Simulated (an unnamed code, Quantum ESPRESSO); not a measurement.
# Complex bands of TiO2, fluorite type, lattice constant set to 4.588 Å, part 3 of 3

Aim: how fast states decay in the gap of TiO2, fluorite type, lattice constant set to 4.588 Å.

Quantum ESPRESSO 7.5; plane-wave DFT, PBE, GBRV ultrasoft pseudopotentials; cross-check by the unnamed code with PAW datasets.

So far. Step 2 (SCF with pw.x): The run needed 14 iterations to bring the estimated error under 1e-09 Ry.

The structure was built from a prototype and need not be the compound's stable phase.

## (4) Complex band structure, with nz1 = 1

Level of this step: complex band structure by pwcond; plane-wave DFT, PBE, GBRV ultrasoft pseudopotentials (Quantum ESPRESSO).

How much does a setting matter? One run is repeated with a change.

Contents of cbs.w.in:

```
&inputcond
  outdir = './out'
  prefixl = 'scf'
  band_file = 'cbs.w'
  ikind = 0
  ewind = 4.0
  epsproj = 1e-05
  nz1 = 1
  energy0 = 6.9
  denergy = -0.23
/
4
  0.00000000 0.00000000 1.00000000
  0.50000000 0.00000000 1.00000000
  0.50000000 0.50000000 1.00000000
  0.25000000 0.00000000 1.00000000
40
```

The run is started by

```sh
$ OMP_NUM_THREADS=1 mpirun -n 2 pwcond.x -in cbs.w.in > cbs.w.out
```

Numbers of over 12 decimals in the logs are rounded to 6 here.

What it wrote:

```text
[banner, memory and clock lines left out]
Program PWCOND v.7.5 starts
[citation notice left out]

[...]
./out/scf.save/

[...]
negative rho (up, down):  2.403E-03 0.000E+00
     Reading collected, re-writing distributed wavefunctions

===== INPUT FILE containing the left lead =====

     GEOMETRY:

     lattice parameter (alat)  =       6.1307  a.u.
     the volume                =     325.8643 (a.u.)^3
     the cross section         =      37.5850 (a.u.)^2
     l of the unit cell        =       1.4142 (alat)
     number of atoms/cell      =            6
     number of atomic types    =            2

     crystal axes: (cart. coord. in units of alat)
               a(1) = (  1.0000  0.0000  0.0000 )
               a(2) = (  0.0000  1.0000  0.0000 )
               a(3) = (  0.0000  0.0000  1.4142 )

   Cartesian axes

     site n.     atom                  positions (alat units)
          1        Ti     tau(  1)=(  0.0000  0.0000  1.4142  )
          2        O      tau(  2)=(  0.5000  0.0000  0.3536  )
          3        O      tau(  3)=(  0.0000  0.5000  0.3536  )
          4        Ti     tau(  4)=(  0.5000  0.5000  0.7071  )
          5        O      tau(  5)=(  0.5000  0.0000  1.0607  )
          6        O      tau(  6)=(  0.0000  0.5000  1.0607  )

     nr1s                      =           25
     nr2s                      =           25
     nr3s                      =           36
     nr1sx                     =           25
     nr2sx                     =           25
     nr3sx                     =           36
     nr1                       =           27
     nr2                       =           27
     nr3                       =           40
     nr1x                      =           27
     nr2x                      =           27
     nr3x                      =           40

 _______________________________
  Radii of nonlocal spheres:

     type       ibeta     ang. mom.          radius (alat units)
       Ti         1         0                    0.2983
       Ti         2         0                    0.2983
       Ti         3         1                    0.2983
       Ti         4         1                    0.2983
       Ti         5         2                    0.2983
       Ti         6         2                    0.2983
       O          1         0                    0.2044
       O          2         0                    0.2044
       O          3         1                    0.2044
       O          4         1                    0.2044
       O          5         2                    0.2044
----- General information -----

----- Complex band structure calculation -----

     nrx                       =           25
     nry                       =           25
     nz1                       =            1

     energy0               =         6.9E+00
     denergy               =        -2.3E-01
     nenergy               =         40
     ecut2d                =         4.0E+01
     ewind                 =         4.0E+00
     epsproj               =         1.0E-05

     number of k_|| points=    4
                       cryst. coord.
        k(    1) = (   0.0000000   0.0000000), wk =   0.2500000
        k(    2) = (   0.5000000   0.0000000), wk =   0.2500000
        k(    3) = (   0.5000000   0.5000000), wk =   0.2500000
        k(    4) = (   0.2500000   0.0000000), wk =   0.2500000
----- Information about left lead -----

     nocros                   =           18
     noins                    =           70
     norb                     =          106
     norbf                    =          106
     nrz                      =           36

      iorb      type   ibeta   ang. mom.   m       position (alat)
        1        1       1        0        1   taunew(   1)=(  0.0000  0.0000  0.0000)
        2        1       2        0        1   taunew(   2)=(  0.0000  0.0000  0.0000)
[...]
106        1       6        2        5   taunew( 106)=(  0.0000  0.0000  1.4142)
 ngper, shell number =          121          20
 ngper, n2d =          121         111
---  E-Ef =    6.9000000  k =    0.0000000   0.0000000
---  ie =          1  ik =          1
 Nchannels of the left tip =            0
 Right moving states:
   k1(2pi/a)   k2(2pi/a)   E-Ef (eV)
 Left moving states:
   k1(2pi/a)   k2(2pi/a)   E-Ef (eV)

---  E-Ef =    6.6700000  k =    0.0000000   0.0000000
---  ie =          2  ik =          1
 Nchannels of the left tip =            0
 Right moving states:
   k1(2pi/a)   k2(2pi/a)   E-Ef (eV)
 Left moving states:
   k1(2pi/a)   k2(2pi/a)   E-Ef (eV)
[... further energies and points left out ...]
---  E-Ef =   -1.8400000  k =    0.2500000   0.0000000
---  ie =         39  ik =          4
 Nchannels of the left tip =            2
 Right moving states:
   k1(2pi/a)   k2(2pi/a)   E-Ef (eV)
  -0.1956530   0.0000000  -1.8400000
  -0.2704999  -0.0000000  -1.8400000
 Left moving states:
   k1(2pi/a)   k2(2pi/a)   E-Ef (eV)
   0.1956529   0.0000000  -1.8400000
   0.2704999   0.0000000  -1.8400000

---  E-Ef =   -2.0700000  k =    0.2500000   0.0000000
---  ie =         40  ik =          4
 Nchannels of the left tip =            6
 Right moving states:
   k1(2pi/a)   k2(2pi/a)   E-Ef (eV)
  -0.2251213  -0.0000000  -2.0700000
   0.2531101  -0.0000000  -2.0700000
  -0.2854235  -0.0000000  -2.0700000
   0.3539972  -0.0000000  -2.0700000
   0.4369371   0.0000000  -2.0700000
  -0.4614172  -0.0000000  -2.0700000
 Left moving states:
   k1(2pi/a)   k2(2pi/a)   E-Ef (eV)
   0.2251213   0.0000000  -2.0700000
  -0.2531093  -0.0000000  -2.0700000
   0.2854231   0.0000000  -2.0700000
  -0.3539972  -0.0000000  -2.0700000
  -0.4369371  -0.0000000  -2.0700000
   0.4614168   0.0000000  -2.0700000

[...]
```

The changed values were drawn from a wide range, not chosen for quality; the comparison shows what they did here together.

Beside the run it was changed from:

| quantity | this run | unchanged run | difference |
| --- | --- | --- | --- |
| peak of the smallest κ at the zone centre (Å⁻¹) | 0.18 | 0.167 | 0.013 |
| peak of the smallest κ at (1/2, 0) (Å⁻¹) | 0.415 | 0.412 | 0.0030 |
| peak of the smallest κ at (1/2, 1/2) (Å⁻¹) | 0.505 | 0.519 | -0.014 |

The physical values in this table move by up to 7.8 %.

## (5) Cross-check with the unnamed code

As a check, the same structure is run in the unnamed code.

Level of this step: plane-wave DFT, PBE, unnamed-code PAW (unnamed code).

Contents of input.yaml:

```yaml
crystal:
  lattice:
    - [3.2442059121, 0.0, 0.0]
    - [0.0, 3.2442059121, 0.0]
    - [0.0, 0.0, 4.588]
  atoms:
    - { symbol: Ti, position: [0.0, 0.0, 0.0] }
    - { symbol: O, position: [0.5, 0.0, 0.25] }
    - { symbol: O, position: [0.0, 0.5, 0.25] }
    - { symbol: Ti, position: [0.5, 0.5, 0.5] }
    - { symbol: O, position: [0.5, 0.0, 0.75] }
    - { symbol: O, position: [0.0, 0.5, 0.75] }
kpoints:
  mp_grid: { grid: [8, 8, 6] }
hamiltonian:
  xc: pbe
scf:
  occupations: { method: fixed }
  convergence: { dr2_threshold: 1.0e-09 }
output:
  transmission:
    leads: [[0, 0]]
    kpoints: [[0, 0], [0.5, 0], [0.5, 0.5], [0.25, 0]]
    e_range: [-2.07, 6.9]
    de: 0.23
```

The run is started by

```sh
$ dft run input.yaml --threads 2 --pin off --max-ram 4096MiB --backend cpu --events-out ev --progress --plain --runs-dir out
```

What it wrote:

```text
Engine: dft, x86_64-unknown-linux-gnu
Pseudopotentials: kind: paw
Pseudopotential: Ti, paw, valence charge 12, recommended cutoff 420 eV (normal), Ti.paw
Pseudopotential: O, paw, valence charge 6, recommended cutoff 420 eV (normal), O.paw
Functional definition: PBE
  parameter kappa = 0.804
  parameter beta = 0.066725
  exchange = pbe_x(kappa = kappa, mu = beta*pi^2/3)
  correlation = pbe_c(beta = beta)
Crystal: 6 atoms, lattice volume = 48.288 Å³
Basis set: ecut = 420 eV, 927 PW (Γ)
Bands: 30, of which v1, the nominal top of the filled ones, is band 24 counted from 1 (23 counted from 0)
Symmetry: 32 space group operations
Space group: Fm-3m (ITA 225), of the structure as read, at distance tolerance 3.6e-5 Å
k-points: 60 of 384
Non-local potential: Ti, projectors of the file, l = 0: 3, l = 1: 2, l = 2: 3, l = 3: 1
Non-local potential: O, projectors of the file, l = 0: 2, l = 1: 2, l = 2: 1
PAW form: soft (Blöchl's): semilocal exchange-correlation on the pseudo side does not see the compensation charge
PAW one-centre angular grid: Ti, 590 points (default); XC on 64 Gauss nodes
PAW one-centre angular grid: O, 110 points (default); XC on 64 Gauss nodes
Initial density: superposition of atomic densities (neutral atoms: chi_scale 0, normalization atom), corrected by the library's trained network
Initial wavefunctions: pseudopotential atomic-orbital guess
Functional: x = pbe(κ = 0.804, μ = 0.219515), c = pbe(β = 0.066725)
SCF iter   1: F=—  HF=-7274.501240 eV  |F-HF|=—  |Δ(HF+E_count)|=         —  Δρ=8.67e-3  dr2=3.01e-2  ethr=1.77e-3  ⟨swp⟩=4.0  Hψ=6780  notcnv=0  defer=145
preconditioner: auto → none  [insulator: Δε(μ)=1.339 eV  Ē_g=17.591 eV  n_scr=14 (ndim 8)  ℏωp=35.4 eV  f_vac=0.012  ε∞_Penn≈5.1]
SCF iter   2: F=—  HF=-7274.508753 eV  |F-HF|=—  |Δ(HF+E_count)|=   7.51e-3  Δρ=1.14e-2  dr2=5.42e-2  ethr=6.26e-5  ⟨swp⟩=2.9  Hψ=3551  notcnv=0  defer=232
SCF iter   3: F=—  HF=-7274.498939 eV  |F-HF|=—  |Δ(HF+E_count)|=   9.81e-3  Δρ=2.17e-3  dr2=8.29e-4  ethr=6.26e-5  ⟨swp⟩=2.0  Hψ=2703  notcnv=0  defer=230
SCF iter   4: F=—  HF=-7274.499564 eV  |F-HF|=—  |Δ(HF+E_count)|=   6.25e-4  Δρ=1.38e-4  dr2=2.90e-6  ethr=1.73e-6  ⟨swp⟩=2.0  Hψ=2649  notcnv=0  defer=238
SCF iter   5: F=—  HF=-7274.499570 eV  |F-HF|=—  |Δ(HF+E_count)|=   5.69e-6  Δρ=3.10e-5  dr2=1.48e-7  ethr=6.04e-9  ⟨swp⟩=2.0  Hψ=3067  notcnv=0  defer=120
SCF iter   6: F=—  HF=-7274.499570 eV  |F-HF|=—  |Δ(HF+E_count)|=   1.95e-7  Δρ=5.54e-6  dr2=5.90e-9  ethr=3.09e-10  ⟨swp⟩=2.0  Hψ=3062  notcnv=0  defer=120
SCF iter   7: F=-7274.499570 eV  HF=-7274.499570 eV  |F-HF|=2.45e-10  |Δ(HF+E_count)|=   2.98e-9  Δρ=9.84e-7  dr2=2.26e-10  ethr=2.08e-12  ⟨swp⟩=8.1  Hψ=6374  notcnv=0
SCF 1 converged in 7 iterations: F = -7274.499570 eV  dr2 = 2.26e-10
  greatest PAW one-centre occupation: 0.999 electrons in one spin orbital (limit 2), on the Ti atom at site 3 (counted from 0), in its partial waves of l = 0
transmission: 6 of 24 steps passed
transmission: 12 of 24 steps passed
transmission: 18 of 24 steps passed
transmission: 24 of 24 steps passed
SCF converged after 7 iterations
Free energy (F): -7274.499570 eV
Harris-Foulkes:  -7274.499570 eV  (|F-HF|=2.45e-10)
Internal energy: -7274.499570 eV  (E = F + TS)
E sigma→0 (E₀):  -7274.499570 eV
Fermi energy:    14.735093 eV
--- Per-component energies (eV) ---
  E_band       = -171.096018
  E_kinetic    = 1273.779948
  E_local      = -2356.045563  (includes V_loc(G=0)·N_el)
  E_nonlocal   = 199.416972
  E_hartree    = 912.858080
  E_xc         = -499.948914
  E_vxc        = -634.095662  (∫ρ·V_xc dr)
  E_paw        = -2725.251397  (= ΣΔE_a)
  E_vpaw       = -479.878901  (= ΣTr[D̂ρ^β])
  E_aug_tail   = 0.010858  (compensation charges beyond the density's cutoff)
  E_ewald      = -4079.319555
  E_smearing   = -0.000000  (= −TS)
  E_closure    = -0.000000  (closes the sum)
  Σ components = -7274.499570   (vs F -7274.499570, Δ=0.00e0)
--- Band table (eV; the first three rows and the last of 60) ---
  k-point 0: bands = [... 20 lower, 13.7439, 13.7440, 13.7440, 14.7350, 15.9741, 15.9742, 16.8882, 16.8941, ... 2 higher]
  k-point 1: bands = [... 20 lower, 12.8683, 13.7554, 13.7554, 13.9809, 16.0307, 16.3977, 16.8268, 16.9523, ... 2 higher]
  k-point 2: bands = [... 20 lower, 13.1057, 13.1057, 13.7315, 13.7315, 16.1887, 16.6475, 16.8951, 17.0798, ... 2 higher]
  k-point 59: bands = [... 20 lower, 12.4539, 12.4539, 14.4393, 14.4393, 16.9394, 16.9394, 17.3543, 17.3543, ... 2 higher]
--- Transmission ---
  basis      : 97 plane waves across, 6 finite elements along
  points     : 4, as listed
  energies   : 40 from -2.070000 to 6.900000 eV about the Fermi level, 0.230000 eV apart; the leads are filled to 0.619520 eV, and channels, transmission and decay are at 0.690000 eV
  crystal 0  : O4Ti2, at the sites [0, 0], period 4.5880 Å: whole cells are its period
    offset         : up to 0.0000 Å between an atom of the period and one for which it stands
    channels       : 0.000000e0 a spin
    conductance    : none, the energies end too early or step too widely for 300 K: set another output.transmission.e_range or a lower de, or, where they end at an eighth of basis.ecutwfc, a higher one
    slowest decay  : 0.1670 /Å at (0.0000, 0.0000)
```

Wall time 12 s (2 threads); peak memory 0.45 GiB; 23 s of CPU time.

Read from the output:

| Property | Result |
| --- | --- |
| free energy | -7274.4996 eV |
| gap by band count | 1.239 eV |
| symmetry operations | 32 |
| slowest decay at the grid energy nearest mid-gap | 0.167 Å⁻¹ |
| peak of the smallest κ at the zone centre | 0.1670 Å⁻¹ |
| peak of the smallest κ at (1/2, 0) | 0.4119 Å⁻¹ |
| peak of the smallest κ at (1/2, 1/2) | 0.5196 Å⁻¹ |
| peak of the smallest κ at (1/4, 0) | 0.2425 Å⁻¹ |

K across = (0, 0) in the cell's reciprocal vectors; values within 0.0025 1/Å of each other count once, columns are sorted by size at each energy, a dash where no further value was kept. Im kz of the slowest decaying states against energy, zero at the highest filled level of the SCF mesh:

| energy (eV) | decay 1 (Å⁻¹) | decay 2 (Å⁻¹) | decay 3 (Å⁻¹) |
| --- | --- | --- | --- |
| -2.07 | 0.805 | 1.07 | 1.32 |
| -1.61 | 0.690 | 1.03 | 1.27 |
| -1.15 | 0.461 | 0.987 | 1.21 |
| -0.69 | 0.114 | 0.408 | 0.940 |
| -0.46 | 0.144 | 0.483 | 0.914 |
| 0.00 | 0.00793 | 0.176 | 0.567 |
| 0.46 | 0.157 | 0.179 | 0.615 |
| 0.92 | 0.141 | 0.208 | 0.515 |
| 1.38 | 0.237 | 0.602 | 0.660 |
| 1.84 | 0.250 | 0.425 | 0.665 |
| 2.30 | 0.248 | 0.317 | 0.660 |
| 2.53 | 0.242 | 0.248 | 0.491 |
| 2.99 | 0.212 | 0.450 | 0.635 |
| 3.45 | 0.143 | 0.547 | 0.603 |
| 3.91 | 0.553 | 0.606 | 0.630 |
| 4.37 | 0.471 | 0.600 | 0.643 |
| 4.83 | 0.267 | 0.574 | 0.666 |
| 5.29 | 0.543 | 0.550 | 0.678 |
| 5.52 | 0.538 | 0.624 | 0.681 |
| 5.98 | 0.513 | 0.683 | 0.727 |
| 6.44 | 0.484 | 0.678 | 0.796 |
| 6.90 | 0.283 | 0.451 | 0.621 |

K across = (0, 0) in the cell's reciprocal vectors. Re kz of states that move upwards against energy, zero at the highest filled level of the SCF mesh:

| energy (eV) | channel 1 (Å⁻¹) | channel 2 (Å⁻¹) | channel 3 (Å⁻¹) | channel 4 (Å⁻¹) |
| --- | --- | --- | --- | --- |
| -2.07 | -0.424 | -0.259 | 0.271 | 0.271 |
| -1.61 | -0.360 | -0.186 | 0.465 | 0.465 |
| -1.38 | -0.327 | -0.143 | 0.574 | 0.574 |
| -0.92 | -0.256 | - | - | - |
| -0.69 | -0.217 | - | - | - |
| -0.23 | -0.119 | - | - | - |
| 0.00 | - | - | - | - |
| 0.46 | - | - | - | - |
| 0.69 | - | - | - | - |
| 1.15 | - | - | - | - |
| 1.61 | 0.208 | 0.620 | - | - |
| 1.84 | -0.529 | 0.299 | - | - |
| 2.30 | 0.375 | 0.567 | - | - |
| 2.53 | - | - | - | - |
| 2.99 | - | - | - | - |
| 3.22 | - | - | - | - |
| 3.68 | - | - | - | - |
| 4.14 | 0.208 | - | - | - |
| 4.37 | 0.273 | - | - | - |
| 4.83 | 0.398 | - | - | - |
| 5.06 | 0.464 | 0.590 | 0.590 | - |
| 5.52 | -0.518 | -0.518 | 0.614 | - |
| 5.75 | -0.664 | -0.423 | -0.423 | - |
| 6.21 | -0.400 | -0.223 | -0.223 | - |
| 6.44 | -0.0379 | -0.0187 | -0.0187 | - |
| 6.90 | - | - | - | - |

K across = (1/2, 0) in the cell's reciprocal vectors; values within 0.0025 1/Å of each other count once, columns are sorted by size at each energy, a dash where no further value was kept. Table of Im kz of the slowest decaying states by energy, zero at the highest filled level of the SCF mesh:

| energy (eV) | decay 1 (Å⁻¹) | decay 2 (Å⁻¹) | decay 3 (Å⁻¹) |
| --- | --- | --- | --- |
| -2.07 | 0.324 | 0.427 | 1.27 |
| -1.84 | 0.355 | 0.474 | 1.24 |
| -1.38 | 0.396 | 0.542 | 1.18 |
| -1.15 | 0.164 | 0.409 | 0.568 |
| -0.92 | 0.251 | 0.417 | 0.588 |
| -0.46 | 0.360 | 0.422 | 0.616 |
| -0.23 | 0.401 | 0.419 | 0.624 |
| 0.00 | 0.412 | 0.436 | 0.628 |
| 0.46 | 0.384 | 0.494 | 0.625 |
| 0.69 | 0.361 | 0.515 | 0.620 |
| 0.92 | 0.331 | 0.522 | 0.619 |
| 1.38 | 0.231 | 0.455 | 0.576 |
| 1.61 | 0.127 | 0.314 | 0.397 |
| 1.84 | 0.383 | 0.704 | - |
| 2.30 | 0.484 | 0.755 | - |
| 2.53 | 0.487 | 0.778 | - |
| 2.99 | 0.261 | 0.457 | 0.814 |
| 3.22 | 0.319 | 0.423 | 0.829 |
| 3.45 | 0.360 | 0.365 | 0.841 |
| 3.91 | 0.413 | 0.538 | 0.860 |
| 4.14 | 0.427 | 0.591 | 0.866 |
| 4.37 | 0.435 | 0.627 | 0.872 |
| 4.83 | 0.423 | 0.676 | 0.879 |
| 5.06 | 0.399 | 0.693 | 0.880 |
| 5.29 | 0.349 | 0.708 | 0.881 |
| 5.75 | 0.729 | 0.880 | - |
| 5.98 | 0.105 | 0.184 | 0.738 |
| 6.21 | 0.259 | 0.437 | 0.745 |
| 6.67 | 0.407 | 0.681 | 0.761 |
| 6.90 | 0.454 | 0.770 | 0.774 |

K across = (1/2, 1/2) in the cell's reciprocal vectors; values within 0.0025 1/Å of each other count once, columns are sorted by size at each energy, a dash where no further value was kept. Im kz of the slowest decaying states against energy, zero at the highest filled level of the SCF mesh:

| energy (eV) | decay 1 (Å⁻¹) | decay 2 (Å⁻¹) | decay 3 (Å⁻¹) |
| --- | --- | --- | --- |
| -2.07 | 0.313 | 0.392 | 0.567 |
| -1.84 | 0.398 | 0.480 | 0.574 |
| -1.61 | 0.466 | 0.514 | 0.579 |
| -1.38 | 0.520 | 0.524 | 0.582 |
| -1.15 | 0.506 | 0.577 | 0.583 |
| -0.92 | 0.471 | 0.583 | 0.627 |
| -0.69 | 0.408 | 0.581 | 0.674 |
| -0.46 | 0.291 | 0.577 | 0.720 |
| -0.23 | 0.571 | 0.767 | 1.32 |
| 0.00 | 0.0171 | 0.562 | 0.816 |
| 0.46 | 0.462 | 0.537 | 0.929 |
| 0.69 | 0.520 | 0.532 | 0.998 |
| 0.92 | 0.497 | 0.583 | 1.08 |
| 1.15 | 0.469 | 0.620 | 1.04 |
| 1.38 | 0.432 | 0.649 | 0.975 |
| 1.61 | 0.383 | 0.671 | 0.886 |
| 1.84 | 0.310 | 0.688 | 0.758 |
| 2.07 | 0.173 | 0.495 | 0.700 |
| 2.30 | 0.497 | 0.707 | 1.00 |
| 2.53 | 0.711 | 0.716 | 0.962 |
| 2.76 | 0.239 | 0.710 | 0.811 |
| 2.99 | 0.369 | 0.705 | 0.864 |
| 3.22 | 0.451 | 0.696 | 0.801 |
| 3.45 | 0.514 | 0.682 | 0.716 |
| 3.68 | 0.300 | 0.565 | 0.662 |
| 3.91 | 0.609 | 0.635 | 0.962 |
| 4.14 | 0.597 | 0.648 | 0.970 |
| 4.37 | 0.543 | 0.683 | 0.975 |
| 4.83 | 0.293 | 0.747 | 0.973 |
| 5.06 | 0.178 | 0.778 | 0.967 |
| 5.29 | 0.286 | 0.366 | 0.809 |
| 5.52 | 0.351 | 0.519 | 0.846 |
| 5.75 | 0.398 | 0.612 | 0.900 |
| 5.98 | 0.434 | 0.679 | 0.907 |
| 6.21 | 0.462 | 0.733 | 0.913 |
| 6.44 | 0.486 | 0.778 | 0.917 |
| 6.67 | 0.505 | 0.816 | 0.921 |
| 6.90 | 0.521 | 0.849 | 0.924 |

K across = (1/4, 0) in the cell's reciprocal vectors; values within 0.0025 1/Å of each other count once, columns are sorted by size at each energy, a dash where no further value was kept. The Im kz of the slowest decaying states by energy, zero at the highest filled level of the SCF mesh:

| energy (eV) | decay 1 (Å⁻¹) | decay 2 (Å⁻¹) | decay 3 (Å⁻¹) |
| --- | --- | --- | --- |
| -2.07 | 0.218 | 0.802 | - |
| -1.61 | 0.299 | 0.533 | 0.850 |
| -1.15 | 0.384 | 0.621 | 0.867 |
| -0.69 | 0.134 | 0.427 | 0.665 |
| -0.46 | 0.0671 | 0.174 | 0.438 |
| 0.00 | 0.194 | 0.222 | 0.444 |
| 0.46 | 0.242 | 0.252 | 0.430 |
| 0.92 | 0.234 | 0.286 | 0.388 |
| 1.38 | 0.169 | 0.295 | 0.300 |
| 1.84 | 0.281 | 0.617 | 0.660 |
| 2.30 | 0.174 | 0.524 | 0.528 |
| 2.53 | 0.231 | 0.383 | 0.404 |
| 2.99 | 0.378 | 0.381 | 0.493 |
| 3.45 | 0.326 | 0.451 | 0.518 |
| 3.91 | 0.228 | 0.295 | 0.481 |
| 4.37 | 0.129 | 0.469 | 0.540 |
| 4.83 | 0.374 | 0.674 | 0.716 |
| 5.29 | 0.714 | 0.750 | 0.774 |
| 5.52 | 0.0184 | 0.714 | 0.778 |
| 5.98 | 0.0366 | 0.716 | 0.788 |
| 6.44 | 0.287 | 0.390 | 0.714 |
| 6.90 | 0.439 | 0.563 | 0.695 |

## (6) The arithmetic

T falls as exp(−2κd). With κ = 0.164 1/Å, 10 Å of barrier pass exp(−2 × 0.164 × 10) = 0.038 of that channel, interfaces aside.

## (7) Results

```
gap on the SCF mesh                                                  : 1.24 eV
smallest κ at mid-gap among the four k points, at the zone centre    : 0.164 Å⁻¹
peak of the smallest κ in the stop band at the zone centre           : 0.167 Å⁻¹
peak of the smallest κ in the stop band at (1/2, 0)                  : 0.412 Å⁻¹
peak of the smallest κ in the stop band at (1/2, 1/2)                : 0.519 Å⁻¹
peak of the smallest κ in the stop band at (1/4, 0)                  : 0.243 Å⁻¹
energy of the peak at the zone centre, over the highest filled level : 0.69 eV
peak at the zone centre by unnamed                                   : 0.167 Å⁻¹
```

What this shows: With a gap of 1.24 eV on the mesh, the smallest κ at mid-gap among the four k points, at the zone centre is 0.164 Å⁻¹ (PBE, GBRV ultrasoft). For a barrier with the Fermi level at mid-gap the slowest state found, at the zone centre, loses a factor of ten in probability every 7.0 Å or so. Stop bands away from the zone centre are mostly wider than the gap, so their peaks can lie above the conduction bottom. At the zone centre pwcond's peak is 0.167 and the unnamed code's 0.167 1/Å, 0 % apart. The gap holds only 5 points of the energy grid, so peaks are resolved roughly. The cell is the a/√2 one, turned by 45°, with two primitive cells, so X along [001] folds onto kz = 0. A semilocal gap is too small, often by a third to a half and by more in narrow-gap crystals, so real barriers decay faster.

[Logs are printed without paths, hosts, clocks, repeated set-up lines and the standing remarks that a program may print on its own settings, such as how far it seeks lower states.]

[Hosts, paths, dates, database ids (printed as entryN), source tags and the programs' standing remarks are cut or masked in the printed files.]

[Maps of the electrostatic potential energy from the unnamed code leave out the sawtooth potential of an applied field or a dipole correction, so their vacuum need not be flat; planar profiles and work functions include it.]
